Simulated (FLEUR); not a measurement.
# Magnetic state of Ag/2 ML Fe on Ag(111), hcp site, 3 substrate layers from several starts, part 3 of 3

Does Ag/2 ML Fe on Ag(111), hcp site, 3 substrate layers prefer parallel or opposed moments?

FLEUR MaX-R8.1; PBE; all-electron FLAPW film, Dirac cores, scalar-relativistic bands.

So far, largest spin moment in the muffin-tin sphere (μB): step 2 (start 1: ferro ++) 2.82; step 3 (start 2: antiferro +-) 2.63.

**6. Spin–orbit coupling, moments along z**

Level of this step: PBE; all-electron FLAPW film, Dirac cores, scalar-relativistic bands with spin-orbit coupling (FLEUR).

Spin–orbit coupling ties the spins to the lattice and lets orbital moments form.

A new self-consistent run of the start ferro ++, with the moments along z.

The input, inp.xml:

```
<?xml version="1.0" encoding="UTF-8" standalone="no"?>
<fleurInput fleurInputVersion="0.39">
   <comment>
      FeAg2
   </comment>
   <calculationSetup>
      <cutoffs Kmax="3.63" Gmax="10.9" GmaxXC="10.9" numbands="220"/>
      <scfLoop itmax="120" minDistance="0.00002" maxIterBroyd="15" imix="Anderson" alpha="0.03" precondParam="0.0" spinf="2.0" sdNocoIR="T"/>
      <coreElectrons ctail="T" frcor="F" kcrel="0" coretail_lmax="0"/>
      <xcFunctional name="pbe" relativisticCorrections="F"/>
      <magnetism jspins="2"/>
      <soc l_soc="T" theta="0.0" phi="0.0" spav="F"/>
      <expertModes spex="0" secvar="F"/>
      <geometryOptimization l_f="F" forcealpha="1.0" forcemix="BFGS" epsdisp="0.00001" epsforce="0.00001"/>
      <ldaU l_linMix="F" mixParam="0.05" spinf="1.0"/>
   </calculationSetup>
   <cell>
      <bzIntegration valenceElectrons="100.0" mode="hist" fermiSmearingEnergy="0.00293995">
         <kPointListSelection listName="default-1"/>
         <xi:include xmlns:xi="http://www.w3.org/2001/XInclude" href="kpts.xml"> </xi:include>
      </bzIntegration>
      <xi:include xmlns:xi="http://www.w3.org/2001/XInclude" href="sym.xml"> </xi:include>
      <filmLattice scale="1.0" dVac="26.51" dTilda="29.01">
         <bravaisMatrixFilm>
            <row-1>    5.4592016751835271    -0.0000005234163420</row-1>
            <row-2>   -2.7296003842937093     4.7278075968099076</row-2>
         </bravaisMatrixFilm>
         <vacuumEnergyParameters vacuum="1" spinUp="-.25" spinDown="-.25"/>
         <vacuumEnergyParameters vacuum="2" spinUp="-.25" spinDown="-.25"/>
      </filmLattice>
   </cell>
   <atomSpecies>
      <species name="Silver (Ag)" element="Ag" atomicNumber="47">
         <mtSphere radius="2.59" gridPoints="857" logIncrement="0.015"/>
         <atomicCutoffs lmax="10" lnonsphr="8"/>
         <electronConfig flipSpins="F">
            <coreConfig>(1s1/2) (2s1/2) (2p1/2) (2p3/2) (3s1/2) (3p1/2) (3p3/2) (4s1/2) (3d3/2) (3d5/2)</coreConfig>
            <valenceConfig>(4p1/2) (4p3/2) (5s1/2) (4d3/2) (4d5/2)</valenceConfig>
            <stateOccupation state="(5s1/2)" spinUp="0.500000" spinDown="0.500000"/>
         </electronConfig>
         <energyParameters s="5" p="5" d="4" f="4"/>
         <lo type="SCLO" l="1" n="4" eDeriv="0"/>
      </species>
      <species name="Iron (Fe) 2.801" element="Fe" atomicNumber="26">
         <mtSphere radius="2.26" gridPoints="747" logIncrement="0.016"/>
         <atomicCutoffs lmax="8" lnonsphr="6"/>
         <electronConfig flipSpins="F">
            <coreConfig>(1s1/2) (2s1/2) (2p1/2) (2p3/2)</coreConfig>
            <valenceConfig>(3s1/2) (3p1/2) (3p3/2) (4s1/2) (3d3/2) (3d5/2)</valenceConfig>
            <stateOccupation state="(3d3/2)" spinUp="1.4005" spinDown="0.9995"/>
            <stateOccupation state="(3d5/2)" spinUp="3.0" spinDown="0.6"/>
         </electronConfig>
         <energyParameters s="4" p="4" d="3" f="4"/>
         <lo type="SCLO" l="0" n="3" eDeriv="0"/>
         <lo type="SCLO" l="1" n="3" eDeriv="0"/>
      </species>
   </atomSpecies>
   <atomGroups>
      <atomGroup species="Silver (Ag)">
         <filmPos label="                   1">.0000000000 .0000000000 -10.2652973733</filmPos>
         <force calculate="T" relaxXYZ="TTT"/>
      </atomGroup>
      <atomGroup species="Silver (Ag)">
         <filmPos label="                   2">-1.000/3.000 1.000/3.000 -5.8078958055</filmPos>
         <force calculate="T" relaxXYZ="TTT"/>
      </atomGroup>
      <atomGroup species="Silver (Ag)">
         <filmPos label="                   3">1.000/3.000 -1.000/3.000 -1.3504942377</filmPos>
         <force calculate="T" relaxXYZ="TTT"/>
      </atomGroup>
      <atomGroup species="Iron (Fe) 2.801">
         <filmPos label="                   4">-1.000/3.000 1.000/3.000 2.6725144824</filmPos>
         <force calculate="T" relaxXYZ="TTT"/>
      </atomGroup>
      <atomGroup species="Iron (Fe) 2.801">
         <filmPos label="                   5">1.000/3.000 -1.000/3.000 6.2423356399</filmPos>
         <force calculate="T" relaxXYZ="TTT"/>
      </atomGroup>
      <atomGroup species="Silver (Ag)">
         <filmPos label="                   6">-1.000/3.000 1.000/3.000 10.2652973733</filmPos>
         <force calculate="T" relaxXYZ="TTT"/>
      </atomGroup>
   </atomGroups>
   <output dos="F" band="F" slice="F">
      <bandDOS minEnergy="-.5*Htr" maxEnergy="0.5*Htr" sigma="0.015" storeEVData="T"/>
      <plotting iplot="0" polar="F">
         <plot TwoD="T" vec1="  1.0  0.0  0.0" vec2="  0.0  1.0  0.0" vec3="  0.0  0.0  1.0" zero="  0.0  0.0 -0.5" file="plot"/>
      </plotting>
      <moessbauerParams electricFieldGradient="F" isomerShift="F" coreHyperfine="F" valenceHyperfine="F"/>
   </output>
</fleurInput>
```

The input, crystal.txt:

```
FeAg2
&input film=T cartesian=F /
2.88888511627  -0.00000027698  0.00000000000
-1.44444231826  2.50184803780  0.00000000000
0.00000000000  0.00000000000  1.00000000000
1.8897261246
1.0 1.0 1.0

6
47 0.00000000000  0.00000000000  -10.26529737325
47 0.66666666667  0.33333333333  -5.80789580548
47 0.33333333333  0.66666666667  -1.35049423771
26 0.66666666667  0.33333333333  2.67251448238 : 2.801
26 0.33333333333  0.66666666667  6.24233563993 : 2.801
47 0.66666666667  0.33333333333  10.26529737325

&soc 0.0000000 0.0000000 /
&kpt div1=12 div2=12 div3=1 gamma=T /
```

The run is started by

```bash
$ OMP_NUM_THREADS=1 inpgen -f crystal.txt > inpgen.log  # inp.xml is then edited as shown
$ OMP_NUM_THREADS=1 mpirun -n 4 fleur_MPI > fleur.log
```

The program printed:

```text
[banner, memory and clock lines left out]
Welcome to FLEUR        (www.flapw.de)
      MaX-Release 8.1          (www.max-centre.eu)

 ========== k-point set info ==========
 Selected k-point list: default-1
 k-point list type: mesh
 0 x 0 x 0
 Number of k points: 52

 [... set-up left out ...]
 Iteration:     1   Distance:      62.78952239 me/bohr^3
 Iteration:     2   Distance:     112.66774275 me/bohr^3
 Iteration:     3   Distance:      70.41416625 me/bohr^3
 Iteration:     4   Distance:      50.14642658 me/bohr^3
 Iteration:     5   Distance:      27.30899917 me/bohr^3
 Iteration:     6   Distance:      16.47720436 me/bohr^3
 Iteration:     7   Distance:      20.29348566 me/bohr^3
 Iteration:     8   Distance:      14.92910115 me/bohr^3
 Iteration:     9   Distance:       8.36079080 me/bohr^3
 Iteration:    10   Distance:       7.60797261 me/bohr^3
[... 34 iterations left out ...]
 Iteration:    45   Distance:       0.00065870 me/bohr^3
 Iteration:    46   Distance:       0.00037412 me/bohr^3
 Iteration:    47   Distance:       0.00082597 me/bohr^3
 Iteration:    48   Distance:       0.00029505 me/bohr^3
 Iteration:    49   Distance:       0.00018004 me/bohr^3
 Iteration:    50   Distance:       0.00007792 me/bohr^3
 Iteration:    51   Distance:       0.00006947 me/bohr^3
 Iteration:    52   Distance:       0.00008342 me/bohr^3
 Iteration:    53   Distance:       0.00003261 me/bohr^3
 Iteration:    54   Distance:       0.00001912 me/bohr^3

 ********************************************************************
 Run finished successfully
 Stop message:
   all done
 ********************************************************************

--- out.xml (last complete iteration) ---
<iteration numberForCurrentRun="   54" overallNumber="   54">
         [... left out ...]
         <bandgap value="0.0000000000" units="eV"/>
         <sumValenceSingleParticleEnergies value="-108.7925721051" units="Htr"/>
         <FermiEnergy value="-0.1537564364" units="Htr"/>
         [... left out ...]
         <magneticMomentsInMTSpheres units="muBohr">
            <globalMagMoment atomType="1" vec="0.00000   0.00000  -0.00125"/>
            <globalMagMoment atomType="2" vec="0.00000   0.00000  -0.00249"/>
            <globalMagMoment atomType="3" vec="0.00000   0.00000   0.00939"/>
            <globalMagMoment atomType="4" vec="0.00000   0.00000   2.81615"/>
            <globalMagMoment atomType="5" vec="0.00000   0.00000   2.81334"/>
            <globalMagMoment atomType="6" vec="0.00000   0.00000   0.00661"/>
         </magneticMomentsInMTSpheres>
         <orbitalMomentsInMTSpheres units="muBohr">
            <globalMagMoment atomType="1" vec="0.00000   0.00000  -0.00005"/>
            <globalMagMoment atomType="2" vec="0.00000   0.00000  -0.00008"/>
            <globalMagMoment atomType="3" vec="0.00000   0.00000   0.00292"/>
            <globalMagMoment atomType="4" vec="0.00000   0.00000   0.07672"/>
            <globalMagMoment atomType="5" vec="0.00000   0.00000   0.08218"/>
            <globalMagMoment atomType="6" vec="0.00000   0.00000   0.00189"/>
         </orbitalMomentsInMTSpheres>
         [... left out ...]
         <totalEnergy value="   -23814.7789762707" units="Htr">
            <sumOfEigenvalues value="   -14306.6413316737">
               <coreElectrons value="-14197.8487595686"/>
               <valenceElectrons value="-108.7925721051"/>
            </sumOfEigenvalues>
         [... left out ...]
            <freeEnergy value="-23814.7829728424"/>
            <extrapolationTo0K value="-23814.7809745566"/>
         </totalEnergy>
         <densityConvergence units="me/bohr^3">
            <chargeDensity spin="1" distance="0.0000086292"/>
            <chargeDensity spin="2" distance="0.0000157205"/>
            <overallChargeDensity distance="0.0000191246"/>
            <spinDensity distance="0.0000166566"/>
         </densityConvergence>
      </iteration>
```

It took 34 min on 4 MPI ranks of Arm Neoverse V1, shared host; peak memory 1.2 GiB; 2.3 h of CPU time.

Spin moment in the muffin-tin sphere by atom:

```
atom  spin moment in the muffin-tin sphere (μB)
 Ag1                                       0.00
 Ag2                                       0.00
 Ag3                                       0.01
 Fe4                                       2.82
 Fe5                                       2.81
 Ag6                                       0.01
```

Numbers from this step:

| Quantity | Value |
| --- | --- |
| free energy | -648033.2578 eV |
| program's band gap on this mesh (in a metal only a level spacing) | 0 eV |
| magnetization | 5.599 μB |
| final state | ferromagnetic |
| orbital moment along the spin | 0.07672 μB |

Orbital moment in the sphere, along the spin axis by atom:

```
atom  orbital moment in the sphere, along the spin axis (μB)
 Ag1                                                 -0.0001
 Ag2                                                 -0.0001
 Ag3                                                  0.0029
 Fe4                                                  0.0767
 Fe5                                                  0.0822
 Ag6                                                  0.0019
```

**7. Results**

| Item | Value |
| --- | --- |
| lowest state found | ferromagnetic (typed ferro ++) |
| largest site spin moment | 2.82 μB |
| next finished state | antiferromagnetic, 170 meV a seeded atom higher |
| energy gained by spin polarisation | 602 meV a seeded atom |
| orbital moment on the atom of largest spin, along its spin (spin–orbit run) | 0.0767 μB |

**Reading.** The lowest state found is ferromagnetic, reached from the start ferro ++, with moments up to 2.82 μB. The next finished state costs 170 meV a seeded atom. The orbital moment is parallel to the spin. Only 3 starts were tried; other patterns of signs, canted and longer-period orders were not. A substrate of 3 unrelaxed layers is a model; thickness and relaxation can move these numbers.

[Logs and program files are shortened in this print: banners, set-up blocks, solver, clock and traceback lines can be left out without a mark of their own.]

[Logs are printed without paths, hosts, clocks, repeated set-up lines and the standing remarks that a program may print on its own settings, such as how far it seeks lower states.]

[Hosts, paths, dates, database ids (printed as entryN), source tags and the programs' standing remarks are cut or masked in the printed files.]

[Where a cell is said to come from a database of computed structures, the database is the Materials Project.]
